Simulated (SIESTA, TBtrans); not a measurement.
# 7 atomic layers of Si(001) between CoSi2(001) leads (relaxed at zero bias, lead layers held): electron transport, part 2 of 3

A study of how the conductance of 7 atomic layers of Si(001) between CoSi2(001) leads (relaxed at zero bias, lead layers held) changes with the level of theory. The current runs along the third cell vector; the first and last atoms are layers of the leads.

SIESTA 5.4.2 and TBtrans 5.4.2; PBE, numerical atomic orbitals (DZP), PseudoDojo norm-conserving files converted to PSML; other levels are named step by step (the session's first sound run).

So far. Step 2 (Relaxing the channel): The path lists 9 of the run's 10 geometries; the energy of the last one is missing from the table. From the first geometry to the last the energy changes by -0.537 eV. Step 3 (One principal layer of the lead): SIESTA lists orbital radii in bohr. The longest on the lead's atoms, 6.84 bohr, is 3.62 Å, so two such orbitals overlap up to 7.24 Å; the nearest atoms of layers two apart are 12.30 Å apart.

### 4. Self-consistent junction, 0 V, case PBE, DZP, periodic

This step: PBE, numerical atomic orbitals (DZP), PseudoDojo norm-conserving files converted to PSML; periodic run of the junction (SIESTA 5.4.2).

System of this step: 7 atomic layers of Si(001) between CoSi2(001) leads as built, then relaxed. The cell holds 45 atoms: 12 Co and 33 Si. Its edges and angles: a = 3.818 Å, b = 3.818 Å, c = 43.600 Å, α = 90.0°, β = 90.0°, γ = 90.0°. Regions: left electrode layer, 12 atoms (4 Co and 8 Si); scattering region, 21 atoms (4 Co and 17 Si); right electrode layer, 12 atoms (4 Co and 8 Si). The structure's axis is c.

The junction runs as a periodic cell, and its Hamiltonian is saved for the transmission.

DEV.fdf reads:

```
SystemLabel DEV
NumberOfAtoms 45
NumberOfSpecies 2
%block ChemicalSpeciesLabel
  1 27 Co
  2 14 Si
%endblock ChemicalSpeciesLabel
LatticeConstant 1.0 Ang
%block LatticeVectors
  3.818377 0.000000 0.000000
  0.000000 3.818377 0.000000
  0.000000 0.000000 43.599500
%endblock LatticeVectors
AtomicCoordinatesFormat Ang
%block AtomicCoordinatesAndAtomicSpecies
  0.000000 0.000000 0.675000 1
  1.909188 0.000000 2.025000 2
  0.000000 1.909188 2.025000 2
  1.909188 1.909188 3.375000 1
  1.909188 0.000000 4.725000 2
  0.000000 1.909188 4.725000 2
  0.000000 0.000000 6.075000 1
  1.909188 0.000000 7.425000 2
  0.000000 1.909188 7.425000 2
  1.909188 1.909188 8.775000 1
  1.909188 0.000000 10.125000 2
  0.000000 1.909188 10.125000 2
  0.000000 -0.000000 11.453635 1
  1.909188 -0.000000 12.732177 2
  -0.000000 1.909188 12.769810 2
  1.909188 1.909188 14.146920 1
  1.909188 -0.000000 15.288967 2
  -0.000000 1.909188 15.510351 2
  -0.000000 -0.000000 17.016328 2
  1.909188 -0.000000 18.418075 2
  1.909188 1.909188 19.774015 2
  -0.000000 1.909188 21.124913 2
  -0.000000 -0.000000 22.475861 2
  1.909188 -0.000000 23.831520 2
  1.909188 1.909188 25.233133 2
  1.909188 -0.000000 26.961403 2
  -0.000000 1.909188 26.738909 2
  -0.000000 -0.000000 28.104118 1
  1.909188 -0.000000 29.522500 2
  -0.000000 1.909188 29.483917 2
  1.909188 1.909188 30.803684 1
  1.909188 -0.000000 32.150850 2
  -0.000000 1.909188 32.144159 2
  0.000000 0.000000 33.474500 1
  1.909188 0.000000 34.824500 2
  0.000000 1.909188 34.824500 2
  1.909188 1.909188 36.174500 1
  1.909188 0.000000 37.524500 2
  0.000000 1.909188 37.524500 2
  0.000000 0.000000 38.874500 1
  1.909188 0.000000 40.224500 2
  0.000000 1.909188 40.224500 2
  1.909188 1.909188 41.574500 1
  1.909188 0.000000 42.924500 2
  0.000000 1.909188 42.924500 2
%endblock AtomicCoordinatesAndAtomicSpecies
XC.Functional GGA
XC.Authors PBE
PAO.BasisSize DZP
PAO.EnergyShift 0.01 Ry
PAO.SplitNorm 0.15
Mesh.Cutoff 300 Ry
ElectronicTemperature 300 K
Spin non-polarized
MaxSCFIterations 200
SCF.MustConverge true
SCF.DM.Tolerance 0.0001
SCF.H.Tolerance 0.001 eV
SCF.Mixer.Method Pulay
SCF.Mixer.Weight 0.05
SCF.Mixer.History 10
WriteMullikenPop 1
%block kgrid.MonkhorstPack
  8 0 0 0.0
  0 8 0 0.0
  0 0 2 0.0
%endblock kgrid.MonkhorstPack
%block TS.Elecs
  Left
  Right
%endblock TS.Elecs
%block TS.Elec.Left
  HS ELEC.TSHS
  DM-init bulk
  chemical-potential Left
  semi-inf-direction -A3
  electrode-position 1
  bulk true
  Eta 0.0001 eV
  Out-of-core true
  tbt.Out-of-core false
%endblock TS.Elec.Left
%block TS.Elec.Right
  HS ELEC.TSHS
  DM-init bulk
  chemical-potential Right
  semi-inf-direction +A3
  electrode-position end -1
  bulk true
  Eta 0.0001 eV
  Out-of-core true
  tbt.Out-of-core false
%endblock TS.Elec.Right
%block TS.ChemPots
  Left
  Right
%endblock TS.ChemPots
%block TS.ChemPot.Left
  mu V/2
  contour.eq
    begin
      C-Left
      T-Left
    end
%endblock TS.ChemPot.Left
%block TS.Contour.C-Left
  part circle
  from -120.0 eV + V/2 to -10 kT + V/2
  points 40
  method g-legendre
%endblock TS.Contour.C-Left
%block TS.Contour.T-Left
  part tail
  from prev to inf
  points 10
  method g-fermi
%endblock TS.Contour.T-Left
%block TS.ChemPot.Right
  mu -V/2
  contour.eq
    begin
      C-Right
      T-Right
    end
%endblock TS.ChemPot.Right
%block TS.Contour.C-Right
  part circle
  from -120.0 eV - V/2 to -10 kT - V/2
  points 40
  method g-legendre
%endblock TS.Contour.C-Right
%block TS.Contour.T-Right
  part tail
  from prev to inf
  points 10
  method g-fermi
%endblock TS.Contour.T-Right
TS.Elecs.Neglect.Principal true
TS.Contours.Eq.Pole 2.5 eV
%block TS.Contours.nEq
  neq
%endblock TS.Contours.nEq
%block TS.Contour.nEq.neq
  part line
  from -|V|/2 - 5 kT to |V|/2 + 5 kT
  delta 0.02 eV
  method mid-rule
%endblock TS.Contour.nEq.neq
Diag.ParallelOverK true
SaveElectrostaticPotential true
DM.UseSaveDM true
SolutionMethod diagon
TS.HS.Save true
```

On the command line:

```sh
> OMP_NUM_THREADS=1 mpirun -n 4 siesta DEV.fdf > periodic.scf0.out
```

The log of the run:

```text
[set-up: chosen lines alone; mixer, timer, moment and ruler lines and repeats of a warning are left out throughout]
                           *  WELCOME TO SIESTA  *
reinit: Reading from file DEV.fdf
reinit: System Label: DEV
Semicore shell(s) with  8 electrons included in the valence for Co
# WARNING: This information might be incomplete!
siesta: System type = bulk
initatomlists: Number of atoms, orbitals, and projectors:     45   657   810
redata: Spin configuration                          = none
redata: Mesh Cutoff                                 =   300.0000 Ry
redata: Max. number of SCF Iter                     =      200
Total number of electrons:   336.000000
siesta: k-grid: Number of k-points = 77
Attempting to read DM from file... Failed...
InitMesh: MESH = 40 x 40 x 480 = 768000
InitMesh: Mesh cutoff (required, used) =   300.000   303.294 Ry
[...]
iscf     Eharris(eV)        E_KS(eV)     FreeEng(eV)     dDmax    Ef(eV) dHmax(eV)
   scf:    1   -52858.688817   -53519.221126   -53519.279434  1.726114 -3.568087 57.344649
   scf:    2   -50231.746884   -52623.886598   -52623.910567  0.256331 -4.221015244.892761
   scf:    3   -53750.102106   -53703.543202   -53703.577203  0.180131 -4.178619 19.184671
   scf:    4   -53720.367552   -53724.460067   -53724.487272  0.066835 -4.262303 27.741897
   scf:    5   -53706.551606   -53733.285563   -53733.318025  0.050756 -4.384628 42.413758
   scf:    6   -53763.347957   -53761.174427   -53761.206969  0.043927 -4.463120  7.430502
   scf:    7   -53762.346770   -53765.786225   -53765.819443  0.040735 -4.592908 12.552796
   scf:    8   -53768.702997   -53767.940159   -53767.972036  0.022896 -4.595814  3.836226
   scf:    9   -53767.441976   -53768.068173   -53768.099667  0.016072 -4.598622  3.653771
   scf:   10   -53768.384802   -53768.252802   -53768.284716  0.003228 -4.599622  1.945258
   scf:   11   -53768.674821   -53768.622777   -53768.655777  0.044960 -4.603953  2.564812
   scf:   12   -53768.850833   -53768.739957   -53768.773094  0.014315 -4.600177  2.282492
   scf:   13   -53769.047003   -53768.926581   -53768.959951  0.027593 -4.592665  0.418255
   scf:   14   -53768.981086   -53768.956463   -53768.989961  0.013632 -4.589689  0.200524
   scf:   15   -53768.972086   -53768.964849   -53768.998482  0.006373 -4.587880  0.073719
   scf:   16   -53768.969996   -53768.967643   -53769.001388  0.003515 -4.586789  0.037627
   scf:   17   -53768.968874   -53768.968305   -53769.002116  0.001289 -4.586234  0.036337
   scf:   18   -53768.969194   -53768.968782   -53769.002644  0.001496 -4.585587  0.033306
   scf:   19   -53768.969156   -53768.969004   -53769.002935  0.000511 -4.584815  0.025629
   scf:   20   -53768.969173   -53768.969105   -53769.003073  0.000649 -4.584334  0.018493
   scf:   21   -53768.969157   -53768.969134   -53769.003119  0.000362 -4.584035  0.017053
   scf:   22   -53768.969169   -53768.969157   -53769.003163  0.000355 -4.583750  0.006513
   scf:   23   -53768.969172   -53768.969166   -53769.003181  0.000266 -4.583613  0.010429
   scf:   24   -53768.969165   -53768.969167   -53769.003190  0.000236 -4.583532  0.007091
   scf:   25   -53768.969167   -53768.969167   -53769.003200  0.000142 -4.583418  0.002976
   scf:   26   -53768.969158   -53768.969163   -53769.003204  0.000063 -4.583328  0.003138
   scf:   27   -53768.969153   -53768.969158   -53769.003206  0.000051 -4.583218  0.002566
   scf:   28   -53768.969155   -53768.969157   -53769.003209  0.000128 -4.583153  0.001477
   scf:   29   -53768.969153   -53768.969155   -53769.003209  0.000016 -4.583130  0.001248
   scf:   30   -53768.969146   -53768.969150   -53769.003210  0.000112 -4.583069  0.000612
   scf:   31   -53768.969147   -53768.969149   -53769.003210  0.000023 -4.583049  0.000407
SCF Convergence by DM+H criterion
max |DM_out - DM_in|         :     0.0000230548
max |H_out - H_in|      (eV) :     0.0004067655
SCF cycle converged after 31 iterations
[...]
siesta: E_KS(eV) =           -53768.9691
[...]
Max    0.331778    constrained
[...]
siesta: Final energy (eV):
siesta:  Band Struct. =   -9018.758105
siesta:       Kinetic =   23606.732106
siesta:       Hartree =   80225.702716
siesta:         Edftu =       0.000000
siesta:       Eso     =       0.000000
siesta:    Ext. field =       0.000000
siesta:         Exch. =   -9978.923939
siesta:         Corr. =    -607.347809
siesta:     Bulk bias =       0.000000
siesta:   Exch.-corr. =  -10586.271748
siesta:  Ion-electron = -184698.784690
siesta:       Ion-ion =   37683.652468
siesta:       Ekinion =       0.000000
siesta: D3 dispersion =       0.000000
siesta:         Total =  -53768.969149
siesta:         Fermi =      -4.583049
[...]
WARNING: BASIS_ENTHALPY and BASIS_HARRIS_ENTHALPY files are deprecated. They will be removed in future releases.
[...]
Job completed
Job completed
```

It took 12 min on 4 MPI ranks of Arm Neoverse V1, shared host; peak memory 1.8 GiB.

Numbers from this step:

```yaml
free_energy: -53769.0032 eV
fermi_energy: -4.583 eV
orbitals: 657
lead_step: -0.02072 eV
```

This run is periodic; the leads' self-energies come in only at the next step. Counted from each run's Fermi level, the end layer's on-site energies lie 0.021 eV from those of the bulk electrode, a small step on average. The largest force on an atom between the electrode layers is 0.30 eV/Å.

### 5. Transmission at zero bias, case PBE, DZP, periodic

This step: PBE, numerical atomic orbitals (DZP), PseudoDojo norm-conserving files converted to PSML; Hamiltonian of the periodic cell between leads' self-energies (TBtrans 5.4.2).

T(E) comes from the Green function of the saved Hamiltonian with both leads attached, energy by energy.

TBT.fdf reads:

```
TS.Voltage 0 eV
TBT.HS DEV.TSHS
%block TBT.k
  14 0 0 0.0
  0 14 0 0.0
  0 0 1 0.0
%endblock TBT.k
%block TBT.Contour.line
  from -1.02 eV to 1.02 eV
  delta 0.04 eV
  method mid-rule
%endblock TBT.Contour.line
TBT.T.Bulk true
TBT.DOS.Gf true
TBT.T.Eig 0
TBT.Elecs.Eta 0.0001 eV
%include DEV.fdf
```

On the command line:

```sh
> OMP_NUM_THREADS=1 mpirun -n 4 tbtrans TBT.fdf > periodic.tbt0.out
```

The log of the run:

```text
[set-up: chosen lines alone; mixer, timer, moment and ruler lines and repeats of a warning are left out throughout]
                           *  WELCOME TO TBtrans  *
reinit: Reading from file TBT.fdf
reinit: System Label: DEV
tbt: Number of transport k-points = 100
tbt: Electronic temperature (reference)             =  300.0000 K
tbt: No applied bias
tbt:           >> Electrodes <<
tbt: >> Left
tbt:   Chemical shift                               =    0.000000 eV
tbt:   Electronic temperature                       =  300.000000 K
tbt:   Electrode self-energy imaginary Eta          =  0.1000E-03 eV
tbt: >> Right
tbt:   Chemical shift                               =    0.000000 eV
tbt:   Electronic temperature                       =  300.000000 K
tbt:   Electrode self-energy imaginary Eta          =  0.1000E-03 eV
ts:              >> TBtrans contour <<
 Left principal cell is perfect!
 Right principal cell is perfect!
Region (21): [A]-device
  [ 13 -- 33 ]
  [ 1 -- 12 ]
  [ 13 -- 19 ]
  [ 34 -- 45 ]
  [ 26 -- 33 ]
Region (4): [TRI] device region
tbt: [memory] sum of electrode and sparse: 27.120 MB
tbt: Estimated file size of DEV.TBT.nc: 12.851 MB
[...]
Currents (ensure entire Fermi function window):
Left -> Right, V [V] / I [A]:  0.00000     V /  0.00000     A
Left -> Right, V [V] / P [W]:  0.00000     V /  0.00000     W
```

Wall time 10 min (4 MPI ranks); peak memory 0.3 GiB.

This step gave:

* transmission at the Fermi level: 0.1105
* open channels of the lead: 1.545
* conductance: 0.1115 G₀
* conductance per area: 5.93e13 S/m²

One spin. The transmission by energy, zero at the Fermi level:

```tsv
energy (eV)	transmission
-1.000	0.204
-0.920	0.206
-0.880	0.204
-0.800	0.188
-0.760	0.203
-0.720	0.168
-0.640	0.160
-0.600	0.142
-0.520	0.146
-0.440	0.149
-0.360	0.107
-0.320	0.0987
-0.240	0.0977
-0.160	0.0946
-0.120	0.103
-0.080	0.120
-0.040	0.118
0.000	0.111
0.040	0.107
0.120	0.0782
0.160	0.0677
0.240	0.0650
0.320	0.0711
0.360	0.0934
0.440	0.0737
0.520	0.0579
0.600	0.0502
0.640	0.0470
0.720	0.0539
0.800	0.0363
0.880	0.0352
0.920	0.0407
1.000	0.0383
```

At the mean Fermi level; k in fractions of b1, b2. Transmission by k, the first 40 of 100 rows:

```tsv
k1	k2	weight	t
-0.4286	0	0.0102	3.55e-6
-0.3571	0	0.0102	0.1331
-0.2857	0	0.0102	0.5711
-0.2143	0	0.0102	0.1726
-0.1429	0	0.0102	0.2637
-0.07143	0	0.0102	0.3352
0	0	0.005102	0.3679
0.5	0	0.005102	1.22e-5
-0.4286	0.07143	0.0102	0.008337
-0.3571	0.07143	0.0102	0.01681
-0.2857	0.07143	0.0102	0.02827
-0.2143	0.07143	0.0102	0.2384
-0.1429	0.07143	0.0102	0.2678
-0.07143	0.07143	0.0102	0.3412
0	0.07143	0.0102	0.3419
0.07143	0.07143	0.0102	0.3412
0.1429	0.07143	0.0102	0.2678
0.2143	0.07143	0.0102	0.2384
0.2857	0.07143	0.0102	0.02827
0.3571	0.07143	0.0102	0.01681
0.4286	0.07143	0.0102	0.008337
0.5	0.07143	0.0102	2.09e-4
-0.4286	0.1429	0.0102	0.08026
-0.3571	0.1429	0.0102	0.05389
-0.2857	0.1429	0.0102	0.03569
-0.2143	0.1429	0.0102	0.1764
-0.1429	0.1429	0.0102	0.3341
-0.07143	0.1429	0.0102	0.2625
0	0.1429	0.0102	0.2644
0.07143	0.1429	0.0102	0.2625
0.1429	0.1429	0.0102	0.3341
0.2143	0.1429	0.0102	0.1764
0.2857	0.1429	0.0102	0.03569
0.3571	0.1429	0.0102	0.05389
0.4286	0.1429	0.0102	0.08026
0.5	0.1429	0.0102	1.19e-10
-0.4286	0.2143	0.0102	5.21e-11
-0.3571	0.2143	0.0102	0.002829
-0.2857	0.2143	0.0102	0.2043
-0.2143	0.2143	0.0102	0.1222
```

Mulliken DOS an atom, one spin over height of the atomic layer and energy from the Fermi level.

Values in states/eV, 22 rows by 16 columns, each cell a mean:
```
0.07 0.05 0.08 0.05 0.06 0.05 0.03 0.03 0.03 0.05 0.06 0.05 0.08 0.05 0.07 0.04
0.07 0.05 0.09 0.06 0.06 0.06 0.04 0.03 0.04 0.06 0.07 0.06 0.09 0.05 0.07 0.05
0.09 0.06 0.12 0.08 0.08 0.07 0.03 0.03 0.03 0.07 0.08 0.07 0.12 0.06 0.09 0.07
0.09 0.05 0.09 0.07 0.08 0.08 0.05 0.04 0.05 0.08 0.08 0.07 0.10 0.05 0.09 0.06
0.10 0.05 0.09 0.07 0.08 0.05 0.03 0.03 0.03 0.05 0.08 0.07 0.09 0.05 0.10 0.05
0.13 0.06 0.11 0.09 0.09 0.06 0.04 0.04 0.04 0.06 0.09 0.08 0.11 0.06 0.13 0.07
0.15 0.06 0.12 0.09 0.10 0.07 0.04 0.04 0.04 0.07 0.10 0.09 0.13 0.06 0.15 0.07
0.16 0.06 0.13 0.11 0.12 0.08 0.05 0.05 0.05 0.08 0.12 0.11 0.13 0.07 0.17 0.07
0.18 0.06 0.13 0.12 0.13 0.08 0.03 0.03 0.03 0.08 0.13 0.13 0.13 0.07 0.18 0.07
0.20 0.07 0.14 0.11 0.11 0.07 0.04 0.03 0.04 0.07 0.11 0.11 0.14 0.07 0.20 0.08
0.24 0.08 0.19 0.13 0.13 0.10 0.05 0.04 0.05 0.10 0.13 0.13 0.19 0.08 0.24 0.09
0.25 0.08 0.19 0.16 0.15 0.10 0.05 0.04 0.05 0.10 0.15 0.15 0.19 0.08 0.26 0.10
0.30 0.09 0.25 0.15 0.14 0.11 0.06 0.05 0.05 0.09 0.12 0.12 0.19 0.09 0.28 0.10
0.48 0.14 0.58 0.27 0.25 0.25 0.16 0.11 0.07 0.11 0.13 0.12 0.25 0.09 0.31 0.11
0.36 0.10 0.20 0.09 0.10 0.07 0.04 0.03 0.04 0.07 0.10 0.09 0.20 0.10 0.36 0.13
0.44 0.12 0.31 0.13 0.13 0.13 0.07 0.06 0.07 0.12 0.13 0.13 0.31 0.12 0.47 0.15
0.55 0.13 0.32 0.12 0.13 0.12 0.07 0.06 0.08 0.13 0.13 0.13 0.34 0.14 0.59 0.17
0.59 0.13 0.31 0.12 0.13 0.12 0.07 0.07 0.08 0.13 0.14 0.13 0.34 0.13 0.62 0.15
0.68 0.14 0.39 0.12 0.12 0.13 0.07 0.06 0.07 0.12 0.12 0.12 0.39 0.14 0.70 0.17
0.71 0.15 0.51 0.13 0.12 0.12 0.08 0.07 0.08 0.12 0.12 0.14 0.54 0.16 0.78 0.17
0.61 0.14 0.44 0.12 0.11 0.09 0.07 0.06 0.07 0.11 0.13 0.17 1.00 0.41 2.46 0.55
0.84 0.19 0.59 0.17 0.12 0.10 0.08 0.08 0.09 0.11 0.15 0.21 0.71 0.23 1.10 0.16
```
Columns: height of the atomic layer (Å) from 11.5 to 32.1 (not evenly spaced); rows upwards: energy from the Fermi level (eV) from -1 to 1.

One spin. Open channels of the lead against energy, zero at the Fermi level:

```tsv
energy (eV)	open channels of the lead
-1.000	1.78
-0.920	1.76
-0.880	1.66
-0.800	1.94
-0.720	1.92
-0.640	2.13
-0.600	2.08
-0.520	2.24
-0.440	2.09
-0.360	1.99
-0.320	1.89
-0.240	1.69
-0.160	1.61
-0.120	1.51
-0.040	1.54
0.000	1.54
0.040	1.54
0.120	1.48
0.160	1.36
0.240	1.24
0.320	1.18
0.360	1.18
0.440	1.16
0.520	1.10
0.600	0.913
0.640	0.872
0.720	0.877
0.800	0.918
0.880	0.836
0.920	0.673
1.000	0.673
```

One spin; device region. Table of density of states, device by energy, zero at the Fermi level; read off at these points:

```tsv
energy (eV)	density of states, device (states/eV)
-1.000	7.02
-0.920	3.78
-0.880	12.9
-0.800	4.68
-0.720	3.99
-0.640	4.21
-0.600	3.20
-0.560	4.80
-0.520	3.68
-0.440	4.08
-0.360	2.82
-0.320	2.50
-0.240	3.03
-0.200	6.48
-0.160	2.48
-0.120	2.42
-0.040	2.61
0.000	2.34
0.040	2.28
0.120	2.04
0.160	1.85
0.240	2.07
0.320	1.66
0.360	2.14
0.440	1.75
0.520	1.57
0.600	1.08
0.640	1.29
0.720	1.73
0.800	1.24
0.880	1.15
0.920	1.42
1.000	1.05
```

The conductance is 0.112 G0. By hand: With G0 = 2e²/h = 77.48 µS, G = 0.112 × 77.48 µS = 8.64 µS, a resistance of 116 kΩ a cell. Per area that is a resistance of 0.0169 Ω µm², or 15.7 fΩ m² once the contact resistance of the lead's 1.539 channels (thermal mean) is taken off.

(Part 2 of 3 ends here.)

[Logs are printed without paths, hosts, clocks, repeated set-up lines and the standing remarks that a program may print on its own settings, such as how far it seeks lower states.]

[Hosts, paths, dates, database ids (printed as entryN), source tags and the programs' standing remarks are cut or masked in the printed files.]

[The hand estimate by Mott's formula is printed only where it lies within 25 % of the full integral.]
